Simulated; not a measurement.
# Gap series from Li(100) / 3.5 Å vacuum / Li(100), part 2 of 2

Wanted: the decay constant and apparent barrier from a series of gaps about Li(100) / 3.5 Å vacuum / Li(100).

unnamed code; plane-wave DFT, r2SCAN, PAW files; density and current solved under bias between two reservoirs (Landauer), atoms on ideal sites.

So far, I/V at the lowest positive bias, per cell (G₀): step 2 (gap of 3.5 Å) 0.688; step 3 (another cell, gap 4.5 A, plane to plane) 0.367.

## 4. The sweep at 5.5 Å, gap 5.5 A, plane to plane

The gap changes to 5.5 Å.

The cell differs from the one that the last finished run ended in (c 64.130 → 65.130 Å).

File input.yaml:

```yaml
crystal:
  lattice:
    - [3.51, 0.0, 0.0]
    - [0.0, 3.51, 0.0]
    - [0.0, 0.0, 65.13]
  atoms:
    - { symbol: Li, position: [0.0, 0.0, 0.107477353] }
    - { symbol: Li, position: [0.5, 0.5, 0.1344234608] }
    - { symbol: Li, position: [0.0, 0.0, 0.1613695686] }
    - { symbol: Li, position: [0.5, 0.5, 0.1883156763] }
    - { symbol: Li, position: [0.0, 0.0, 0.2152617841] }
    - { symbol: Li, position: [0.5, 0.5, 0.2422078919] }
    - { symbol: Li, position: [0.0, 0.0, 0.2691539997] }
    - { symbol: Li, position: [0.5, 0.5, 0.2961001075] }
    - { symbol: Li, position: [0.0, 0.0, 0.3230462153] }
    - { symbol: Li, position: [0.5, 0.5, 0.349992323] }
    - { symbol: Li, position: [0.0, 0.0, 0.3769384308] }
    - { symbol: Li, position: [0.5, 0.5, 0.4038845386] }
    - { symbol: Li, position: [0.0, 0.0, 0.4308306464] }
    - { symbol: Li, position: [0.5, 0.5, 0.4577767542] }
    - { symbol: Li, position: [0.5, 0.5, 0.5422232458] }
    - { symbol: Li, position: [0.0, 0.0, 0.5691693536] }
    - { symbol: Li, position: [0.5, 0.5, 0.5961154614] }
    - { symbol: Li, position: [0.0, 0.0, 0.6230615692] }
    - { symbol: Li, position: [0.5, 0.5, 0.650007677] }
    - { symbol: Li, position: [0.0, 0.0, 0.6769537847] }
    - { symbol: Li, position: [0.5, 0.5, 0.7038998925] }
    - { symbol: Li, position: [0.0, 0.0, 0.7308460003] }
    - { symbol: Li, position: [0.5, 0.5, 0.7577921081] }
    - { symbol: Li, position: [0.0, 0.0, 0.7847382159] }
    - { symbol: Li, position: [0.5, 0.5, 0.8116843237] }
    - { symbol: Li, position: [0.0, 0.0, 0.8386304314] }
    - { symbol: Li, position: [0.5, 0.5, 0.8655765392] }
    - { symbol: Li, position: [0.0, 0.0, 0.892522647] }
kpoints:
  mp_grid: { grid: [6, 6, 1] }
hamiltonian:
  xc: r2scan
scf:
  occupations: { method: fermi_dirac, width: 0.1 }
  max_iter: 80
output:
  current_voltage:
    leads: [[6, 8], [20, 22]]
    bias: [0.25, 0.5, 1.0]
    kmesh: [12, 12]
    de: 0.036
    electrode_ends: [13, 14]
  write_potential: true
  write_density: true
  volumetric_format: npy
```

The run is started by

```sh
$ dft run input.yaml --threads 8 --pin off --max-ram 14336MiB --backend cpu --events-out ev --progress --plain --runs-dir out
```

Output:

```text
[...]
Crystal: 28 atoms, lattice volume = 802.408 Å³
Basis set: ecut = 500 eV, 20349 PW (Γ), exchange–correlation on 108×108×1920 points (64 copies of the dense FFT grid, shifted against one another)
Bands: 70, of which v1, the nominal top of the filled ones, is band 42 counted from 1 (41 counted from 0)
Symmetry: 16 space group operations
[...]
k-points: 10 of 36
[...]
k-point 9: bands = [... 38 lower, 0.8025, 0.8025, 1.1952, 1.1952, 1.1998, 1.1998, 1.6969, 1.6969, ... 24 higher]
--- Current–voltage curve ---
[...]
electrodes : end at 29.82 and 35.31 Å
  density    : 116 bands, filled at a thermal energy of 1.000e-1 eV; current at 300 K
[...]
+0.25     2.8172e-6           2.8243e-6            2.8156e-6      9.6572e-11     +0.233           5.82e-3           26.3   8
[...]
At 0 V the conductance is 1.1258e-5 S, 9.1383e13 S/m².
[key lines of the parts left out:]
SCF converged after 7 iterations
Free energy (F): -5742.666058 eV
Fermi energy:    -0.028041 eV
```

The job ended after 4 min (8 threads of AMD EPYC 9R14 (Zen 4), shared host; peak memory 5.9 GiB).

This step gave:

| Quantity | Value |
| --- | --- |
| free energy | -5742.6661 eV |
| energy at zero smearing | -5742.4548 eV |
| Fermi energy | -0.02804 eV |
| conductance at 0 V | 9.14e13 S/m² |
| conductance at 0 V per cell | 0.1453 G₀ |
| current at 0.25 V | 2.82e-6 A |
| voltage drop at 0.25 V | 0.2326 V |
| current at 0.5 V | 5.67e-6 A |
| voltage drop at 0.5 V | 0.4643 V |
| current at 1 V | 1.12e-5 A |
| voltage drop at 1 V | 0.9266 V |
| I/V at the lowest positive bias, per cell | 0.1454 G₀ |

Cell area 12.320 Å². Current through one cell, I against bias:

| bias (V) | current through one cell, I (μA) |
| --- | --- |
| 0.000 | 0 |
| 0.250 | 2.82 |
| 0.500 | 5.67 |
| 1.000 | 11.2 |

I/V at 0.25 V is 0.1454 G0 per cell, against 0.3668 at 4.5 Å.

## 5. Gap of 6.5 Å, plane to plane

The gap changes to 6.5 Å.

The cell differs from the one that the last finished run ended in (c 65.130 → 66.130 Å).

File input.yaml:

```yaml
crystal:
  lattice:
    - [3.51, 0.0, 0.0]
    - [0.0, 3.51, 0.0]
    - [0.0, 0.0, 66.13]
  atoms:
    - { symbol: Li, position: [0.0, 0.0, 0.1058521095] }
    - { symbol: Li, position: [0.5, 0.5, 0.1323907455] }
    - { symbol: Li, position: [0.0, 0.0, 0.1589293815] }
    - { symbol: Li, position: [0.5, 0.5, 0.1854680175] }
    - { symbol: Li, position: [0.0, 0.0, 0.2120066536] }
    - { symbol: Li, position: [0.5, 0.5, 0.2385452896] }
    - { symbol: Li, position: [0.0, 0.0, 0.2650839256] }
    - { symbol: Li, position: [0.5, 0.5, 0.2916225616] }
    - { symbol: Li, position: [0.0, 0.0, 0.3181611976] }
    - { symbol: Li, position: [0.5, 0.5, 0.3446998337] }
    - { symbol: Li, position: [0.0, 0.0, 0.3712384697] }
    - { symbol: Li, position: [0.5, 0.5, 0.3977771057] }
    - { symbol: Li, position: [0.0, 0.0, 0.4243157417] }
    - { symbol: Li, position: [0.5, 0.5, 0.4508543777] }
    - { symbol: Li, position: [0.5, 0.5, 0.5491456223] }
    - { symbol: Li, position: [0.0, 0.0, 0.5756842583] }
    - { symbol: Li, position: [0.5, 0.5, 0.6022228943] }
    - { symbol: Li, position: [0.0, 0.0, 0.6287615303] }
    - { symbol: Li, position: [0.5, 0.5, 0.6553001663] }
    - { symbol: Li, position: [0.0, 0.0, 0.6818388024] }
    - { symbol: Li, position: [0.5, 0.5, 0.7083774384] }
    - { symbol: Li, position: [0.0, 0.0, 0.7349160744] }
    - { symbol: Li, position: [0.5, 0.5, 0.7614547104] }
    - { symbol: Li, position: [0.0, 0.0, 0.7879933464] }
    - { symbol: Li, position: [0.5, 0.5, 0.8145319825] }
    - { symbol: Li, position: [0.0, 0.0, 0.8410706185] }
    - { symbol: Li, position: [0.5, 0.5, 0.8676092545] }
    - { symbol: Li, position: [0.0, 0.0, 0.8941478905] }
kpoints:
  mp_grid: { grid: [6, 6, 1] }
hamiltonian:
  xc: r2scan
scf:
  occupations: { method: fermi_dirac, width: 0.1 }
  max_iter: 80
output:
  current_voltage:
    leads: [[6, 8], [20, 22]]
    bias: [0.25, 0.5, 1.0]
    kmesh: [12, 12]
    de: 0.036
    electrode_ends: [13, 14]
  write_potential: true
  write_density: true
  volumetric_format: npy
```

Output:

```text
[...]
Crystal: 28 atoms, lattice volume = 814.728 Å³
Basis set: ecut = 500 eV, 20673 PW (Γ), exchange–correlation on 108×108×1944 points (64 copies of the dense FFT grid, shifted against one another)
Bands: 70, of which v1, the nominal top of the filled ones, is band 42 counted from 1 (41 counted from 0)
Symmetry: 16 space group operations
[...]
k-points: 10 of 36
[...]
--- Current–voltage curve ---
[...]
electrodes : end at 29.81 and 36.32 Å
  density    : 116 bands, filled at a thermal energy of 1.000e-1 eV; current at 300 K
[...]
+0.5     1.7255e-6           1.7143e-6            1.7258e-6      3.5011e-10     +0.489           1.07e-2           26.3   7
        +1     3.4988e-6           3.5158e-6            3.5006e-6      1.7679e-10     +0.977           2.13e-2           26.5   9
  At 0 V the conductance is 3.4076e-6 S, 2.7659e13 S/m².
[key lines of the parts left out:]
SCF converged after 7 iterations
Free energy (F): -5742.637666 eV
Fermi energy:    -0.069429 eV
```

Elapsed: 4.3 min, on 8 threads; peak memory 6 GiB; 27 min of CPU time.

Numbers from this step:

```
free energy                               : -5742.6377 eV
energy at zero smearing                   : -5742.4261 eV
Fermi energy                              : -0.06943 eV
conductance at 0 V                        : 2.77e13 S/m²
conductance at 0 V per cell               : 0.04398 G₀
current at 0.25 V                         : 8.54e-7 A
voltage drop at 0.25 V                    : 0.2448 V
current at 0.5 V                          : 1.73e-6 A
voltage drop at 0.5 V                     : 0.4894 V
current at 1 V                            : 3.50e-6 A
voltage drop at 1 V                       : 0.9772 V
I/V at the lowest positive bias, per cell : 0.04408 G₀
```

Cell area 12.320 Å². Current through one cell, I against bias:

| bias (V) | current through one cell, I (μA) |
| --- | --- |
| 0.000 | 0 |
| 0.250 | 0.854 |
| 0.500 | 1.73 |
| 1.000 | 3.50 |

I/V at 0.25 V is 0.04408 G0 per cell, against 0.1454 at 5.5 Å.

By hand for the two widest gaps: β = ln(0.145/0.0441) / (6.5 − 5.5) Å = 1.19 Å⁻¹, and ħ²β²/8m = 0.9525 eV Å² × β² = 1.36 eV.

## 6. The ladder

Times are for 8 threads of AMD EPYC 9R14 (Zen 4), shared host. Results by setting:

| no. | gap (A, plane to plane) | I/V at the lowest positive bias, per cell (G₀) | current at 0.25 V (A) | current at 0.5 V (A) | time | memory (GiB) |
| --- | --- | --- | --- | --- | --- | --- |
| 1 | 3.5 | 0.6877 | 1.33e-5 | 2.63e-5 | 3.9 min | 5.7 |
| 2 | 4.5 | 0.3668 | 7.10e-6 | 1.41e-5 | 4.1 min | 5.8 |
| 3 | 5.5 | 0.1454 | 2.82e-6 | 5.67e-6 | 4 min | 5.9 |
| 4 | 6.5 | 0.04408 | 8.54e-7 | 1.73e-6 | 4.3 min | 6.0 |

The runs together. The transmission per spin at 0 V, zone mean by energy, zero at the Fermi level:

| energy (eV) | 3.5 | 4.5 | 5.5 | 6.5 |
| --- | --- | --- | --- | --- |
| -0.288 | 0.602 | 0.292 | 0.103 | 0.0275 |
| -0.252 | 0.607 | 0.295 | 0.106 | 0.0289 |
| -0.216 | 0.625 | 0.317 | 0.117 | 0.0321 |
| -0.180 | 0.631 | 0.313 | 0.116 | 0.0326 |
| -0.144 | 0.654 | 0.307 | 0.117 | 0.0339 |
| -0.108 | 0.665 | 0.342 | 0.129 | 0.0373 |
| -0.072 | 0.675 | 0.349 | 0.134 | 0.0392 |
| -0.036 | 0.684 | 0.357 | 0.139 | 0.0414 |
| 0.000 | 0.674 | 0.359 | 0.143 | 0.0433 |
| 0.036 | 0.710 | 0.382 | 0.152 | 0.0465 |
| 0.072 | 0.692 | 0.379 | 0.155 | 0.0484 |
| 0.108 | 0.740 | 0.415 | 0.168 | 0.0525 |
| 0.144 | 0.746 | 0.420 | 0.172 | 0.0549 |
| 0.180 | 0.754 | 0.445 | 0.185 | 0.0590 |
| 0.216 | 0.761 | 0.451 | 0.189 | 0.0613 |
| 0.252 | 0.711 | 0.446 | 0.193 | 0.0639 |
| 0.288 | 0.772 | 0.494 | 0.211 | 0.0692 |

## 7. Summary of results

| Property | Result |
| --- | --- |
| I/V at 0.25 V, gap 3.5 Å | 0.6877 G0 per cell |
| I/V at 0.25 V, gap 4.5 Å | 0.3668 G0 per cell |
| I/V at 0.25 V, gap 5.5 Å | 0.1454 G0 per cell |
| I/V at 0.25 V, gap 6.5 Å | 0.04408 G0 per cell |
| decay constant β over all gaps | 0.917 Å⁻¹ |
| decay constant β between the two widest gaps | 1.19 Å⁻¹ |
| apparent barrier ħ²β²/8m from the widest gaps | 1.36 eV |

What this shows: Between the two widest gaps the current (at 0.25 V) falls by a factor of 3.3 per ångström (β = 1.2 Å⁻¹), an apparent barrier of 1.4 eV. The gaps are counted from plane to plane of nuclei. Over all gaps β is 0.92 Å⁻¹, lower, since the current saturates towards contact (0.69 G0 per cell at 3.5 Å). An apparent barrier under the work function is expected while the two surface potentials overlap. At 1 V the share of the bias that falls between the cuts in the two leads rises from 64 % at 3.5 Å to 97.7 % at 6.5 Å. On every other k-point the current at 5.5 Å differs by up to 1.0 % (at 0.5 V), a sign, though no proof, that the mesh serves.

[Logs are printed without paths, hosts, clocks, repeated set-up lines and the standing remarks that a program may print on its own settings, such as how far it seeks lower states.]

[Hosts, paths, dates, database ids (printed as entryN), source tags and the programs' standing remarks are cut or masked in the printed files.]
